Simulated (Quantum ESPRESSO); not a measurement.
# Strain and the band edges of KCuBr2 (invented, CuAu-ordered zincblende type)

Aim: how do the band edges of KCuBr2 (invented, CuAu-ordered zincblende type) move and split under small strains? The cell was relaxed beforehand at this level; its volume lies 12.5 % under that of the starting entry.

Method: DFT PBEsol, scalar-relativistic, plane waves, GBRV ultrasoft pseudopotentials, in Quantum ESPRESSO 7.5.

This is a report of a sequence of runs, with most program output left out.

**1. The starting structure**

The structure is tetragonal, space group P-4m2 (No. 115). Conventional cell: a = 4.331 Å, b = 4.331 Å, c = 6.758 Å, α = 90.00°, β = 90.00°, γ = 90.00°. Nearest to K lie 4 Br at 3.09 Å. Cu has 4 Br at 2.46 Å nearest. Nearest to Br lie 2 Cu at 2.46 Å and 2 K at 3.09 Å. Farther neighbours and most contacts between anions are not listed.

**2. Ground state**

The self-consistent density of the unstrained cell, on which its band runs build.

scf.in reads:

```
 &control
    calculation='scf',
    prefix='x',
    outdir='./tmp',
    pseudo_dir='./pseudo',
    tprnfor=.true.,
    tstress=.true.,
 /
 &system
    ibrav=0,
    nat=4,
    ntyp=3,
    ecutwfc=45.0,
    ecutrho=270.0,
    occupations='fixed',
    nbnd=23,
 /
 &electrons
    conv_thr=1.0d-12,
    mixing_beta=0.7,
    electron_maxstep=100,
 /
ATOMIC_SPECIES
 K      39.0983  K.upf
 Cu     63.5460  Cu.upf
 Br     79.9040  Br.upf
CELL_PARAMETERS angstrom
     4.331006097    0.000000000    0.000000000
     0.000000000    4.331006097    0.000000000
     0.000000000    0.000000000    6.757714634
ATOMIC_POSITIONS crystal
 K      0.000000000   0.000000000   0.000000000
 Cu     0.500000000   0.500000000   0.500000000
 Br     0.000000000   0.500000000   0.326277765
 Br     0.500000000   0.000000000   0.673722235
K_POINTS automatic
 6 6 4 0 0 0
```

The run is started by

```console
$ OMP_NUM_THREADS=1 mpirun -n 4 pw.x -nk 4 -in scf.in > scf.out
```

Elapsed: 44 s, on 4 MPI ranks of Arm Neoverse V2, shared host; peak memory 0.14 GiB; 2.9 min of CPU time.

This step gave:

```
free energy                  : -7370.3150 eV
energy per atom              : -1842.5788 eV
volume per atom              : 31.69 Å³
pressure                     : -0.04167 GPa
gap on the ground-state mesh : 1.256 eV
```

At this level the gap is 1.26 eV on the k-mesh of the self-consistent run, which can miss the band edges.

**3. Curvature at the band edges**

The curvature is taken from levels at small steps around each extremum, in 13 directions and at two step lengths.

bands.in reads:

```
 &control
  verbosity = 'high'
    calculation='bands',
    prefix='x',
    outdir='./tmp',
    pseudo_dir='./pseudo',
 /
 &system
  nbnd = 31
    ibrav=0,
    nat=4,
    ntyp=3,
    ecutwfc=45.0,
    ecutrho=270.0,
    occupations='fixed',
 /
 &electrons
  diago_full_acc = .true.
  diago_thr_init = 1.0d-9
    conv_thr=1.0d-12,
    mixing_beta=0.7,
    electron_maxstep=100,
 /
ATOMIC_SPECIES
 K      39.0983  K.upf
 Cu     63.5460  Cu.upf
 Br     79.9040  Br.upf
CELL_PARAMETERS angstrom
     4.331006097    0.000000000    0.000000000
     0.000000000    4.331006097    0.000000000
     0.000000000    0.000000000    6.757714634
ATOMIC_POSITIONS crystal
 K      0.000000000   0.000000000   0.000000000
 Cu     0.500000000   0.500000000   0.500000000
 Br     0.000000000   0.500000000   0.326277765
 Br     0.500000000   0.000000000   0.673722235
K_POINTS crystal
 159
   0.000000000  0.000000000  0.000000000 1
   0.005514408  0.000000000  0.000000000 1
   0.000000000  0.005514408  0.000000000 1
   0.000000000  0.000000000  0.008604190 1
   0.003899275  0.003899275  0.000000000 1
   0.003899275 -0.003899275  0.000000000 1
   0.003899275  0.000000000  0.006084081 1
   0.003899275  0.000000000 -0.006084081 1
      [... 151 more points cut here ...]
```

The run is started by

```console
$ OMP_NUM_THREADS=1 mpirun -n 4 pw.x -nk 4 -in bands.in > bands.out
```

Run time: 2.5 min. Hardware: 4 MPI ranks; peak memory 0.11 GiB.

This step gave:

```
gap                             : 1.214 eV
least direct gap at the extrema : 1.266 eV
```

Principal masses from central differences at 0.008 and 0.03 1/Å; none where several bands meet, where no mass tensor could be fitted or where the gap at the point is too small for a parabola; 0.04 and 0.08 1/Å away from Γ, extrapolated to zero step, since the plane-wave count jumps with k. Band extrema:

```tsv
band	point	k1	k2	k3	valleys in the zone	degeneracy	E - E_VBM (eV)	direct gap there (eV)	m1 (m_e)	m2 (m_e)	m3 (m_e)	DOS mass of one valley (m_e)	conductivity mass (m_e)	non-parabolicity (1/eV)
conduction	Γ	0	0	0	1	1	1.214	1.266	0.305	0.305	0.344	0.318	0.317	-
valence	Γ-M 0.16	0.0821	0.0821	0	4	1	0	1.533	1.69	1.78	4.2	2.33	2.16	-
valence	A	-0.5	-0.5	-0.5	1	1	-0.5222	4.826	6.17	9.18	9.18	8.04	7.9	-
```

The refined gap is 1.214 eV, 41 meV under the value on the ground-state mesh, which misses an extremum.

**4. Ground state of the strained cell: uniform, +1 %**

Uniform scaling of the cell gives the volume potentials and the stiffness against it.

The cell differs from the one that the last finished run ended in (a 4.331 → 4.374 Å, b 4.331 → 4.374 Å, c 6.758 → 6.825 Å).

relax.in reads:

```
 &control
    calculation='relax',
    prefix='x',
    outdir='./tmp',
    pseudo_dir='./pseudo',
    tprnfor=.true.,
    tstress=.true.,
    forc_conv_thr=1.5d-04,
    etot_conv_thr=1.0d-06,
    nstep=40,
 /
 &system
    ibrav=0,
    nat=4,
    ntyp=3,
    ecutwfc=45.0,
    ecutrho=270.0,
    occupations='fixed',
    nbnd=23,
 /
 &electrons
    conv_thr=1.0d-10,
    mixing_beta=0.7,
    electron_maxstep=100,
 /
 &ions
 /
ATOMIC_SPECIES
 K      39.0983  K.upf
 Cu     63.5460  Cu.upf
 Br     79.9040  Br.upf
CELL_PARAMETERS angstrom
     4.374316158    0.000000000    0.000000000
     0.000000000    4.374316158    0.000000000
     0.000000000    0.000000000    6.825291780
ATOMIC_POSITIONS crystal
 K      0.000000000   0.000000000   0.000000000
 Cu     0.500000000   0.500000000   0.500000000
 Br     0.000000000   0.500000000   0.326277765
 Br     0.500000000   0.000000000   0.673722235
K_POINTS automatic
 4 4 4 0 0 0
```

The run is started by

```console
$ OMP_NUM_THREADS=1 mpirun -n 4 pw.x -nk 4 -in relax.in > relax.out
```

Wall time 2.1 min (4 MPI ranks); peak memory 0.15 GiB; 8.5 min of CPU time.

The steps of the relaxation:

```tsv
step	energy less that of the first step (eV)	largest force (eV/Å)
1	0.0000	0.0510
2	-0.0001	0.0460
3	-0.0002	0.0408
4	-0.0003	0.0328
5	-0.0005	0.0208
6	-0.0006	0.0027
7	-0.0006	0.0001
```

The atoms that moved most (Å):

```tsv
atom	dx	dy	dz	length
Br3	0.000	0.000	0.011	0.011
Br4	0.000	0.000	-0.011	0.011
```

Final coordinates:

```xyz
4
Lattice="4.3743 0.0000 0.0000 0.0000 4.3743 0.0000 0.0000 0.0000 6.8253" Properties=species:S:1:pos:R:3 pbc="T T T"
K     0.0000    0.0000    0.0000
Cu    2.1872    2.1872    3.4126
Br    0.0000    2.1872    2.2380
Br    2.1872    0.0000    4.5873
```

A gap read on the k-mesh alone can miss the band edges.

**5. Strained cell: uniform, +1 %**

The levels at the band extrema in this cell.

bands.in reads:

```
 &control
  verbosity = 'high'
    calculation='bands',
    prefix='x',
    outdir='./tmp',
    pseudo_dir='./pseudo',
 /
 &system
  nbnd = 28
    ibrav=0,
    nat=4,
    ntyp=3,
    ecutwfc=45.0,
    ecutrho=270.0,
    occupations='fixed',
 /
 &electrons
  diago_full_acc = .true.
  diago_thr_init = 1.0d-9
    conv_thr=1.0d-10,
    mixing_beta=0.7,
    electron_maxstep=100,
 /
 ATOMIC_SPECIES
 K      39.0983  K.upf
 Cu     63.5460  Cu.upf
 Br     79.9040  Br.upf
CELL_PARAMETERS angstrom
     4.374316158    0.000000000    0.000000000
     0.000000000    4.374316158    0.000000000
     0.000000000    0.000000000    6.825291780
ATOMIC_POSITIONS crystal
 K      0.000000000   0.000000000   0.000000000
 Cu     0.500000000   0.500000000   0.500000000
 Br     0.000000000   0.500000000   0.327890939
 Br     0.500000000   0.000000000   0.672109061
K_POINTS crystal
 3
   0.000000000  0.000000000  0.000000000 1
  -0.082134001 -0.082134001  0.000000000 1
  -0.082134001  0.082134001  0.000000000 1
```

The run is started by

```console
$ OMP_NUM_THREADS=1 mpirun -n 4 pw.x -nk 4 -in bands.in > bands.out
```

Run time: 4.3 s. Hardware: 4 MPI ranks; peak memory 0.15 GiB.

From the highest filled level of the list; bands 1 to 21 are filled. Levels at the listed points:

```tsv
k1	k2	k3	band 19 (eV)	band 20 (eV)	band 21 (eV)	band 22 (eV)	band 23 (eV)	band 24 (eV)
0	0	0	-0.0821	-0.0821	-0.056	1.165	3.164	4.552
-0.0821	-0.0821	0	-0.2375	-0.1789	0	1.475	3.362	4.668
-0.0821	0.0821	0	-0.2375	-0.1789	0	1.475	3.362	4.668
```

**6. Ground state of the strained cell: uniform, -1 %**

The same strain reversed: the difference of the two runs gives the linear term.

The cell differs from the one that the last finished run ended in (a 4.374 → 4.288 Å, b 4.374 → 4.288 Å, c 6.825 → 6.690 Å).

relax.in: that of step 4 with these lines changed.

```diff
@@ -32,5 +32,5 @@
 CELL_PARAMETERS angstrom
-     4.374316158    0.000000000    0.000000000
-     0.000000000    4.374316158    0.000000000
-     0.000000000    0.000000000    6.825291780
+     4.287696036    0.000000000    0.000000000
+     0.000000000    4.287696036    0.000000000
+     0.000000000    0.000000000    6.690137488
 ATOMIC_POSITIONS crystal
```

The run is started by

```console
$ OMP_NUM_THREADS=1 mpirun -n 4 pw.x -nk 4 -in relax.in > relax.out
```

Elapsed: 1.8 min, on 4 MPI ranks; peak memory 0.15 GiB; 7 min of CPU time.

Step by step:

```tsv
step	energy less that of the first step (eV)	largest force (eV/Å)
1	0.0000	0.0564
2	-0.0001	0.0498
3	-0.0002	0.0428
4	-0.0004	0.0321
5	-0.0005	0.0162
6	-0.0006	0.0001
7	-0.0006	0.0000
```

The atoms that moved most (Å):

```tsv
atom	dx	dy	dz	length
Br4	0.000	0.000	0.010	0.010
Br3	0.000	0.000	-0.010	0.010
```

The relaxed structure:

```xyz
4
Lattice="4.2877 0.0000 0.0000 0.0000 4.2877 0.0000 0.0000 0.0000 6.6901" Properties=species:S:1:pos:R:3 pbc="T T T"
K     0.0000    0.0000    0.0000
Cu    2.1438    2.1438    3.3451
Br    0.0000    2.1438    2.1727
Br    2.1438    0.0000    4.5174
```

From the first step to the last the energy fell by 0.001 eV, and the largest move was 0.010 Å (Br4 and 1 other atom alike).

**7. Strained cell: uniform, -1 %**

bands.in: that of step 5 with these lines changed.

```diff
@@ -28,5 +28,5 @@
 CELL_PARAMETERS angstrom
-     4.374316158    0.000000000    0.000000000
-     0.000000000    4.374316158    0.000000000
-     0.000000000    0.000000000    6.825291780
+     4.287696036    0.000000000    0.000000000
+     0.000000000    4.287696036    0.000000000
+     0.000000000    0.000000000    6.690137488
 ATOMIC_POSITIONS crystal
@@ -34,4 +34,4 @@
  Cu     0.500000000   0.500000000   0.500000000
- Br     0.000000000   0.500000000   0.327890939
- Br     0.500000000   0.000000000   0.672109061
+ Br     0.000000000   0.500000000   0.324762673
+ Br     0.500000000   0.000000000   0.675237327
 K_POINTS crystal
```

The run is started by

```console
$ OMP_NUM_THREADS=1 mpirun -n 4 pw.x -nk 4 -in bands.in > bands.out
```

Wall time 4.2 s (4 MPI ranks); peak memory 0.15 GiB.

From the highest filled level of the list; bands 1 to 21 are filled. Levels at the listed points:

```tsv
k1	k2	k3	band 19 (eV)	band 20 (eV)	band 21 (eV)	band 22 (eV)	band 23 (eV)	band 24 (eV)
0	0	0	-0.0759	-0.0759	-0.0464	1.259	3.101	4.67
-0.0821	-0.0821	0	-0.2388	-0.1798	0	1.586	3.324	4.865
-0.0821	0.0821	0	-0.2388	-0.1798	0	1.586	3.324	4.865
```

**8. Ground state of the strained cell: along x, +1 %**

A stretch along x gives the potentials and stresses for that axis.

The cell differs from the one that the last finished run ended in (a 4.288 → 4.374 Å, b 4.288 → 4.331 Å, c 6.690 → 6.758 Å).

relax.in: that of step 6 with these lines changed.

```diff
@@ -32,5 +32,5 @@
 CELL_PARAMETERS angstrom
-     4.287696036    0.000000000    0.000000000
-     0.000000000    4.287696036    0.000000000
-     0.000000000    0.000000000    6.690137488
+     4.374316158    0.000000000    0.000000000
+     0.000000000    4.331006097    0.000000000
+     0.000000000    0.000000000    6.757714634
 ATOMIC_POSITIONS crystal
```

The run is started by

```console
$ OMP_NUM_THREADS=1 mpirun -n 4 pw.x -nk 4 -in relax.in > relax.out
```

The job ended after 2.7 min (4 MPI ranks; peak memory 0.15 GiB).

Step by step:

```tsv
step	energy less that of the first step (eV)	largest force (eV/Å)
1	0.0000	0.0505
2	-0.0001	0.0461
3	-0.0001	0.0405
4	-0.0002	0.0326
5	-0.0003	0.0208
6	-0.0004	0.0049
7	-0.0004	0.0035
```

The atoms that moved most (Å):

```tsv
atom	dx	dy	dz	length
Br3	0.000	0.000	0.011	0.011
K1	0.000	0.000	-0.005	0.005
```

The relaxed structure:

```xyz
4
Lattice="4.3743 0.0000 0.0000 0.0000 4.3310 0.0000 0.0000 0.0000 6.7577" Properties=species:S:1:pos:R:3 pbc="T T T"
K     0.0000    0.0000   -0.0055
Cu    2.1872    2.1655    3.3743
Br    0.0000    2.1655    2.2161
Br    2.1872    0.0000    4.5516
```

From the first step to the last the energy fell by 0.000 eV, and the largest move was 0.011 Å (Br3).

**9. Strained cell: along x, +1 %**

bands.in: that of step 7 with these lines changed.

```diff
@@ -28,10 +28,10 @@
 CELL_PARAMETERS angstrom
-     4.287696036    0.000000000    0.000000000
-     0.000000000    4.287696036    0.000000000
-     0.000000000    0.000000000    6.690137488
+     4.374316158    0.000000000    0.000000000
+     0.000000000    4.331006097    0.000000000
+     0.000000000    0.000000000    6.757714634
 ATOMIC_POSITIONS crystal
- K      0.000000000   0.000000000   0.000000000
- Cu     0.500000000   0.500000000   0.500000000
- Br     0.000000000   0.500000000   0.324762673
- Br     0.500000000   0.000000000   0.675237327
+ K      0.000000000   0.000000000  -0.000808534
+ Cu     0.500000000   0.500000000   0.499329873
+ Br     0.000000000   0.500000000   0.327933712
+ Br     0.500000000   0.000000000   0.673544948
 K_POINTS crystal
```

The run is started by

```console
$ OMP_NUM_THREADS=1 mpirun -n 4 pw.x -nk 4 -in bands.in > bands.out
```

Elapsed: 4.3 s, on 4 MPI ranks; peak memory 0.15 GiB; 17 s of CPU time.

From the highest filled level of the list; bands 1 to 21 are filled. Levels at the listed points:

```tsv
k1	k2	k3	band 19 (eV)	band 20 (eV)	band 21 (eV)	band 22 (eV)	band 23 (eV)	band 24 (eV)
0	0	0	-0.0964	-0.0766	-0.0558	1.196	3.144	4.585
-0.0821	-0.0821	0	-0.2472	-0.1839	0	1.511	3.348	4.732
-0.0821	0.0821	0	-0.2472	-0.1839	0	1.511	3.348	4.732
```

**10. Ground state of the strained cell: along x, -1 %**

The cell differs from the one that the last finished run ended in (a 4.374 → 4.288 Å).

relax.in: that of step 8 with these lines changed.

```diff
@@ -32,3 +32,3 @@
 CELL_PARAMETERS angstrom
-     4.374316158    0.000000000    0.000000000
+     4.287696036    0.000000000    0.000000000
      0.000000000    4.331006097    0.000000000
```

The run is started by

```console
$ OMP_NUM_THREADS=1 mpirun -n 4 pw.x -nk 4 -in relax.in > relax.out
```

Wall time 2.7 min (4 MPI ranks); peak memory 0.15 GiB; 11 min of CPU time.

Step by step:

```tsv
step	energy less that of the first step (eV)	largest force (eV/Å)
1	0.0000	0.0545
2	-0.0001	0.0485
3	-0.0002	0.0429
4	-0.0003	0.0337
5	-0.0004	0.0200
6	-0.0005	0.0041
7	-0.0005	0.0037
```

The atoms that moved most (Å):

```tsv
atom	dx	dy	dz	length
Br3	0.000	0.000	-0.011	0.011
Cu2	0.000	0.000	0.006	0.006
K1	0.000	0.000	0.005	0.005
```

The relaxed structure:

```cif
data_structure
_symmetry_space_group_name_H-M 'P 1'
_symmetry_Int_Tables_number 1
_cell_length_a 4.2877
_cell_length_b 4.3310
_cell_length_c 6.7577
_cell_angle_alpha 90.000
_cell_angle_beta 90.000
_cell_angle_gamma 90.000
_cell_volume 125.49
loop_
_atom_site_label
_atom_site_type_symbol
_atom_site_fract_x
_atom_site_fract_y
_atom_site_fract_z
_atom_site_occupancy
K1 K 0.00000 0.00000 0.00081 1
Cu2 Cu 0.50000 0.50000 0.50083 1
Br3 Br 0.00000 0.50000 0.32462 1
Br4 Br 0.50000 0.00000 0.67375 1
```

From the first step to the last the energy fell by 0.000 eV, and the largest move was 0.011 Å (Br3).

**11. Strained cell: along x, -1 %**

bands.in: that of step 9 with these lines changed.

```diff
@@ -28,3 +28,3 @@
 CELL_PARAMETERS angstrom
-     4.374316158    0.000000000    0.000000000
+     4.287696036    0.000000000    0.000000000
      0.000000000    4.331006097    0.000000000
@@ -32,6 +32,6 @@
 ATOMIC_POSITIONS crystal
- K      0.000000000   0.000000000  -0.000808534
- Cu     0.500000000   0.500000000   0.499329873
- Br     0.000000000   0.500000000   0.327933712
- Br     0.500000000   0.000000000   0.673544948
+ K      0.000000000   0.000000000   0.000807726
+ Cu     0.500000000   0.500000000   0.500829129
+ Br     0.000000000   0.500000000   0.324615771
+ Br     0.500000000   0.000000000   0.673747374
 K_POINTS crystal
```

The run is started by

```console
$ OMP_NUM_THREADS=1 mpirun -n 4 pw.x -nk 4 -in bands.in > bands.out
```

Elapsed: 4.3 s, on 4 MPI ranks; peak memory 0.15 GiB; 17 s of CPU time.

From the highest filled level of the list; bands 1 to 21 are filled. Levels at the listed points:

```tsv
k1	k2	k3	band 19 (eV)	band 20 (eV)	band 21 (eV)	band 22 (eV)	band 23 (eV)	band 24 (eV)
0	0	0	-0.0813	-0.061	-0.0473	1.225	3.122	4.658
-0.0821	-0.0821	0	-0.2322	-0.1704	0	1.547	3.339	4.827
-0.0821	0.0821	0	-0.2322	-0.1704	0	1.547	3.339	4.827
```

**12. Ground state of the strained cell: along z, +1 %**

A stretch along z gives the potentials and stresses for that axis.

The cell differs from the one that the last finished run ended in (a 4.288 → 4.331 Å, c 6.758 → 6.825 Å).

relax.in: that of step 10 with these lines changed.

```diff
@@ -32,5 +32,5 @@
 CELL_PARAMETERS angstrom
-     4.287696036    0.000000000    0.000000000
+     4.331006097    0.000000000    0.000000000
      0.000000000    4.331006097    0.000000000
-     0.000000000    0.000000000    6.757714634
+     0.000000000    0.000000000    6.825291780
 ATOMIC_POSITIONS crystal
```

The run is started by

```console
$ OMP_NUM_THREADS=1 mpirun -n 4 pw.x -nk 4 -in relax.in > relax.out
```

The job ended after 30 s (4 MPI ranks; peak memory 0.15 GiB; 2 min of CPU time).

**13. Strained cell: along z, +1 %**

bands.in: that of step 11 with these lines changed.

```diff
@@ -28,10 +28,10 @@
 CELL_PARAMETERS angstrom
-     4.287696036    0.000000000    0.000000000
+     4.331006097    0.000000000    0.000000000
      0.000000000    4.331006097    0.000000000
-     0.000000000    0.000000000    6.757714634
+     0.000000000    0.000000000    6.825291780
 ATOMIC_POSITIONS crystal
- K      0.000000000   0.000000000   0.000807726
- Cu     0.500000000   0.500000000   0.500829129
- Br     0.000000000   0.500000000   0.324615771
- Br     0.500000000   0.000000000   0.673747374
+ K      0.000000000   0.000000000   0.000000000
+ Cu     0.500000000   0.500000000   0.500000000
+ Br     0.000000000   0.500000000   0.326277765
+ Br     0.500000000   0.000000000   0.673722235
 K_POINTS crystal
```

The run is started by

```console
$ OMP_NUM_THREADS=1 mpirun -n 4 pw.x -nk 4 -in bands.in > bands.out
```

Wall time 4.4 s (4 MPI ranks); peak memory 0.15 GiB.

(Part 1 of 2 ends here.)

[Launcher and loader lines and one remark on files are left out of these logs.]

[Logs are printed without paths, hosts, clocks, repeated set-up lines and the standing remarks that a program may print on its own settings, such as how far it seeks lower states.]

[Hosts, paths, dates, database ids (printed as entryN), source tags and the programs' standing remarks are cut or masked in the printed files.]
